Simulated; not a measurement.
# Band gap of AlGaAs2 (zincblende [001] superlattice) from density functionals to GW

What gap does each level of theory give for AlGaAs2 (zincblende [001] superlattice), and in what time?

Main program and level: unnamed code; density functionals, hybrids and G0W0, plane waves, PAW.

Report form: the programs' logs are mostly left out.

### Step 1. The starting structure

The cell holds 12 atoms: 3 Ga, 6 As and 3 Al. Its edges and angles: a = 4.012 Å, b = 4.012 Å, c = 16.964 Å, α = 90.0°, β = 90.0°, γ = 90.0°. It derives from GaAs. Regions: GaAs, 6 atoms (3 Ga and 3 As); AlAs, 6 atoms (3 Al and 3 As). The structure's axis is c.

The structure was relaxed with PBEsol. The runs that relaxed it are not among those shown. The default PAW set here is soft_1. Its files were made with PBE; for other functionals the partial waves and projectors stay those of PBE.

### Step 2. PBEsol on the 6×6×2 mesh

Levels along a band path and on the mesh show where this functional puts the band edges.

This step: DFT, PBEsol, plane waves, PAW.

Input file input.yaml:

```yaml
crystal:
  lattice:
    - [4.0119392945, 0.0, 0.0]
    - [0.0, 4.0119825567, 0.0]
    - [0.0, 0.0, 16.9639990008]
  atoms:
    - { symbol: Ga, position: [0.0, 0.0, 0.041883131] }
    - { symbol: As, position: [0.5, 0.0, 0.1250030985] }
    - { symbol: Ga, position: [0.5, 0.5, 0.2080747316] }
    - { symbol: As, position: [0.0, 0.5, 0.2911462969] }
    - { symbol: Ga, position: [0.0, 0.0, 0.3742615825] }
    - { symbol: As, position: [0.5, 0.0, 0.4576570677] }
    - { symbol: Al, position: [0.5, 0.5, 0.5409535735] }
    - { symbol: As, position: [0.0, 0.5, 0.6244927567] }
    - { symbol: Al, position: [0.0, 0.0, 0.7080706728] }
    - { symbol: As, position: [0.5, 0.0, 0.7916495587] }
    - { symbol: Al, position: [0.5, 0.5, 0.8751865784] }
    - { symbol: As, position: [0.0, 0.5, 0.958483386] }
kpoints:
  mp_grid: { grid: [6, 6, 2] }
  band_path:
    path:
      - [[0.0, 0.0, 0.0], [0.5, 0.0, 0.0], [0.5, 0.5, 0.0], [0.0, 0.5, 0.0], [0.0, 0.0, 0.0], [0.0, 0.0, 0.5], [0.5, 0.0, 0.5], [0.5, 0.5, 0.5], [0.0, 0.5, 0.5], [0.0, 0.0, 0.5]]
      - [[0.5, 0.0, 0.0], [0.5, 0.0, 0.5]]
      - [[0.0, 0.5, 0.0], [0.0, 0.5, 0.5]]
      - [[0.5, 0.5, 0.0], [0.5, 0.5, 0.5]]
    npoints: 10
hamiltonian:
  xc: pbesol
  pseudopotentials: { kind: paw, paw: { folder: "./paw" } }
scf:
  occupations: { method: fermi_dirac, width: 0.02 }
  n_extra_bands: 8
output:
  eigenvalues: true
  forces: true
  stress: true
  write_density: true
  write_potential: true
  elf: true
  volumetric_format: npy
```

Run with:

```
$ dft run input.yaml --threads 3 --pin off --max-ram 92160MiB --backend cuda --events-out ev --progress --plain --runs-dir out --devices 1 --max-vram 13GiB
```

Run time: 30 s. Hardware: 1 × NVIDIA H100 80GB HBM3 (shared by 6 runs) with 3 threads of AMD EPYC 7R13 (Zen 3), shared host; peak memory 1.2 GiB.

Numbers from this step:

```yaml
pressure: -0.004302 GPa
filled_bands: 69
gap: 1.068 eV
valence_top_at: Γ
conduction_bottom_at: Γ
least_direct_gap: 1.068 eV
```

Over mesh and path the gap is 1.068 eV, direct, at k = Γ. The program's warnings for this run: near symmetry operations not taken; pseudo functional mismatch.

### Step 3. PBEsol+SOC on the 6×6×2 mesh

This run has two-component orbitals with spin-orbit coupling.

This step: DFT, PBEsol with spin-orbit coupling, plane waves, PAW.

input.yaml: that of step 2 with these lines changed.

```diff
@@ -22,13 +22,20 @@
     path:
-      - [[0.0, 0.0, 0.0], [0.5, 0.0, 0.0], [0.5, 0.5, 0.0], [0.0, 0.5, 0.0], [0.0, 0.0, 0.0], [0.0, 0.0, 0.5], [0.5, 0.0, 0.5], [0.5, 0.5, 0.5], [0.0, 0.5, 0.5], [0.0, 0.0, 0.5]]
-      - [[0.5, 0.0, 0.0], [0.5, 0.0, 0.5]]
-      - [[0.0, 0.5, 0.0], [0.0, 0.5, 0.5]]
-      - [[0.5, 0.5, 0.0], [0.5, 0.5, 0.5]]
-    npoints: 10
+      - [0.0, 0.0, 0.0]
+      - [0.5, 0.0, 0.0]
+      - [0.5, 0.5, 0.0]
+      - [0.0, 0.5, 0.0]
+      - [0.0, 0.0, 0.5]
+      - [0.5, 0.0, 0.5]
+      - [0.5, 0.5, 0.5]
+      - [0.0, 0.5, 0.5]
+    npoints: 1
 hamiltonian:
   xc: pbesol
-  pseudopotentials: { kind: paw, paw: { folder: "./paw" } }
+  pseudopotentials: { kind: paw_fr, paw: { folder: "./paw" } }
 scf:
   occupations: { method: fermi_dirac, width: 0.02 }
-  n_extra_bands: 8
+  n_extra_bands: 16
+magnetization:
+  noncollinear: true
+  spin_orbit: true
 output:
@@ -37,5 +44 @@
   stress: true
-  write_density: true
-  write_potential: true
-  elf: true
-  volumetric_format: npy
```

The job ended after 30 s (1 × NVIDIA H100 80GB HBM3 (shared by 6 runs) with 3 threads; peak memory 1.3 GiB).

This step gave:

```yaml
pressure: -0.009621 GPa
gap: 0.9656 eV
valence_top_at: Γ
conduction_bottom_at: Γ
least_direct_gap: 0.9656 eV
```

Over mesh and listed points the gap is 0.966 eV, direct, at k = Γ. PBEsol+SOC against PBEsol: 0.966 − 1.068 = −0.102 eV, with the same mesh, set of files (read in its fully relativistic form for the spin-orbit run) and cutoff, and both edges at the same k points. The spin-orbit run sees mesh and listed points alone, so its gap is an upper bound: the coupling can move an edge off these points, the more so as this crystal has no centre of inversion, and the change over the zone, its sign included where it is small, is not known. The program's warnings for this run: near symmetry operations not taken; pseudo functional mismatch.

### Step 4. HSE06 on the 4×4×2 mesh

HSE06 mixes in a quarter of exact exchange at short range.

This step: DFT, HSE06, plane waves, PAW.

input.yaml: that of step 3 with these lines changed.

```diff
@@ -19,3 +19,3 @@
 kpoints:
-  mp_grid: { grid: [6, 6, 2] }
+  mp_grid: { grid: [4, 4, 2] }
   band_path:
@@ -32,13 +32,8 @@
 hamiltonian:
-  xc: pbesol
-  pseudopotentials: { kind: paw_fr, paw: { folder: "./paw" } }
+  xc: hse06
+  pseudopotentials: { kind: paw, paw: { folder: "./paw" } }
 scf:
-  occupations: { method: fermi_dirac, width: 0.02 }
-  n_extra_bands: 16
-magnetization:
-  noncollinear: true
-  spin_orbit: true
+  occupations: { method: fixed }
+  n_extra_bands: 8
 output:
   eigenvalues: true
-  forces: true
-  stress: true
```

Run time: 88 s. Hardware: 1 × NVIDIA H100 80GB HBM3 (shared by 6 runs) with 3 threads; peak memory 1.8 GiB.

This step gave:

```yaml
gap: 1.960 eV
valence_top_at: Γ
conduction_bottom_at: Z
least_direct_gap: 1.985 eV
exact_exchange_fraction: 0.25
```

Over mesh and listed points the gap is 1.960 eV, from k = Γ to k = (0.000, 0.000, 0.500). The least direct gap found is 1.985 eV, at k = Γ. HSE06 against PBEsol: 1.960 − 1.068 = +0.892 eV. The runs also differ in mesh (6×6×2 and 4×4×2), and the conduction bottom lies at another k point, so how much of this comes from the functional alone is not known. The program's warnings for this run: metallic iterate; near symmetry operations not taken.

### Step 5. G0W0@PBEsol, 4×4×2 mesh, 815 empty bands, screening to 120 eV

G0W0 replaces the xc potential by a self-energy built once from the orbitals of the start. Levels are corrected in the window of bands that the input names, at points of the mesh.

This step: G0W0 on PBEsol, plane waves, PAW.

input.yaml: that of step 4 with these lines changed.

```diff
@@ -20,15 +20,4 @@
   mp_grid: { grid: [4, 4, 2] }
-  band_path:
-    path:
-      - [0.0, 0.0, 0.0]
-      - [0.5, 0.0, 0.0]
-      - [0.5, 0.5, 0.0]
-      - [0.0, 0.5, 0.0]
-      - [0.0, 0.0, 0.5]
-      - [0.5, 0.0, 0.5]
-      - [0.5, 0.5, 0.5]
-      - [0.0, 0.5, 0.5]
-    npoints: 1
 hamiltonian:
-  xc: hse06
+  xc: pbesol
   pseudopotentials: { kind: paw, paw: { folder: "./paw" } }
@@ -36,4 +25,7 @@
   occupations: { method: fixed }
-  n_extra_bands: 8
-output:
-  eigenvalues: true
+gw:
+  n_empty_bands: 815
+  ecut_chi: 120.0
+  qp_bands: [v4, c4]
+  qp_kpoints: band_edges
+  screening: { model: contour_deformation }
```

It took 2.6 min on 1 × NVIDIA H100 80GB HBM3 (shared by 6 runs) with 3 threads; peak memory 4.5 GiB.

This step gave:

```
bands summed                                    : 884
RPA ε∞ on this mesh (eigenvalues)               : 13.67, 17.67, 17.67
plane waves in the screening matrix             : 803
G0W0 gap over the corrected points              : 1.801 eV
k of the valence top                            : 0, 0, 0
k of the conduction bottom                      : 0, 0, -0.5
starting gap on the mesh                        : 1.061 eV
Z at the valence top                            : 0.7687
Z at the conduction bottom                      : 0.7805
least direct G0W0 gap over the corrected points : 1.815 eV
```

Over 12 of 18 irreducible mesh points the G0W0 gap is 1.801 eV, from k = Γ to k = (0.000, 0.000, -0.500). The PBEsol gap of this run on the mesh is 1.061 eV. Other states bound it: the two that bound the G0W0 gap lie 1.230 eV apart in PBEsol, so state for state the correction is 1.801 − 1.230 = +0.571 eV, while gap against gap it is 1.801 − 1.061 = +0.740 eV. The program's warnings for this run: near symmetry operations not taken; pseudo functional mismatch.

### Step 6. Gap and time by level

Each gap is the least one over the points named; times are wall times on shared hosts, not benchmarks. A G0W0 time includes the run's own self-consistent start. Runs with listed points see these and the mesh alone, so an edge that moves elsewhere is missed. Rows marked * are further runs, not shown as steps, whose inputs differ from the G0W0 step on the same start in the columns given; solver thresholds can differ too. Symmetry makes (0.000, 0.000, 0.500) and (0.000, 0.000, -0.500) one point.

| level | mesh | files, cutoff | bands summed, screening | points | gap (eV) | valence top | conduction bottom | least direct gap (eV) | time |
| --- | --- | --- | --- | --- | --- | --- | --- | --- | --- |
| PBEsol | 6×6×2 | soft_1 PAW, 420 eV | - | mesh and path | 1.068 | Γ | Γ | 1.068 | 30 s |
| PBEsol+SOC | 6×6×2 | soft_1 PAW, 420 eV | - | mesh and listed points | 0.966 | Γ | Γ | 0.966 | 30 s |
| HSE06 | 4×4×2 | soft_1 PAW, 420 eV | - | mesh and listed points | 1.960 | Γ | (0.000, 0.000, 0.500) | 1.985 | 88 s |
| G0W0@PBEsol* | 4×4×2 | soft_1 PAW, 420 eV | 275, 48 eV | 12 of 18 irreducible mesh points | 1.520 | Γ | Γ | 1.520 | 38 s |
| G0W0@PBEsol | 4×4×2 | soft_1 PAW, 420 eV | 884, 120 eV | 12 of 18 irreducible mesh points | 1.801 | Γ | (0.000, 0.000, -0.500) | 1.815 | 2.6 min |

### Step 7. Outcome

| Item | Value |
| --- | --- |
| PBEsol, over mesh and path | 1.068 eV |
| PBEsol+SOC, over mesh and listed points | 0.966 eV |
| HSE06, over mesh and listed points | 1.960 eV |
| G0W0@PBEsol (884 bands, 4×4×2), over 12 of 18 irreducible mesh points | 1.801 eV |
| known limits | finite bands, screening cutoff and k mesh; no spin-orbit coupling in G0W0; d shells not analysed |

What this shows: The rows run from 0.966 eV (PBEsol+SOC) to 1.960 eV (HSE06). They differ in mesh, bands and screening cutoff of G0W0 and the points over which the gap was sought as well as in level, so only pairs that share these are like for like. PBEsol+SOC against PBEsol: 0.966 − 1.068 = −0.102 eV, with the same mesh, set of files (read in its fully relativistic form for the spin-orbit run) and cutoff, and both edges at the same k points. The spin-orbit run sees mesh and listed points alone, so its gap is an upper bound: the coupling can move an edge off these points, the more so as this crystal has no centre of inversion, and the change over the zone, its sign included where it is small, is not known. G0W0@PBEsol (884 bands, 4×4×2) moves the gap of its own start on the mesh by 1.801 − 1.061 = +0.740 eV, with other states at the edges (they lie 1.230 eV apart at the start). Both edges that PBEsol shows over mesh and path lie at k points where levels were corrected. G0W0 has the conduction bottom at another k point than that. Levels at other points were not corrected, so a lower G0W0 gap elsewhere in the zone is not ruled out. What spin-orbit coupling does to the G0W0 levels was not computed, so no sum with the G0W0 gap is formed. For G0W0@PBEsol: from 275 bands and 48 eV to 884 bands and 120 eV the gap moves by 1.801 − 1.520 = +0.281 eV; bands and screening cutoff rise together, so their parts are not told apart. The states that bound the gap change along the series, so no limit is drawn and it is not known. For G0W0@PBEsol (884 bands, 4×4×2): the program's warnings for this run: near symmetry operations not taken; pseudo functional mismatch. For the further run with 275 bands on the 4×4×2 mesh, the program warns: near symmetry operations not taken; pseudo functional mismatch. The G0W0 runs are scalar-relativistic. One-shot GW is known to converge slowly in bands for compounds with shallow d shells. The cell holds Ga; the filling of the d shell and its place against the gap were not analysed here. No pair of G0W0 runs that differ in the mesh alone is shown (4×4×2 is a supercell whose nearest images lie 16 Å apart), so the error from the mesh is not known here. G0W0 is shown with one set of atomic data (soft_1 PAW), so the error from the files is not known here.

[Paths, hosts, dates, memory and timing lines, banners, echoed tables and standing remarks are left out of the program output.]

[Logs are printed without paths, hosts, clocks, repeated set-up lines and the standing remarks that a program may print on its own settings, such as how far it seeks lower states.]

[Runs of the session that timed out or met a known fault of the program may be left out.]

[Cells called generated may have been cut or substituted from an entry of the Crystallography Open Database or the Materials Project.]

[Hosts, paths, dates, database ids (printed as entryN), source tags and the programs' standing remarks are cut or masked in the printed files.]

[Where an RPA ε∞ is given, it is that of the G0W0 mesh and is not shown converged in it. Names of k-points follow the symmetry that the program found, which can be lower than the space group named. Band edges on a path are those of the sampled points; other points can move an edge, and change direct to indirect where valleys lie close.]

[Hybrid gaps are those of their k-mesh and are not shown converged in it.]
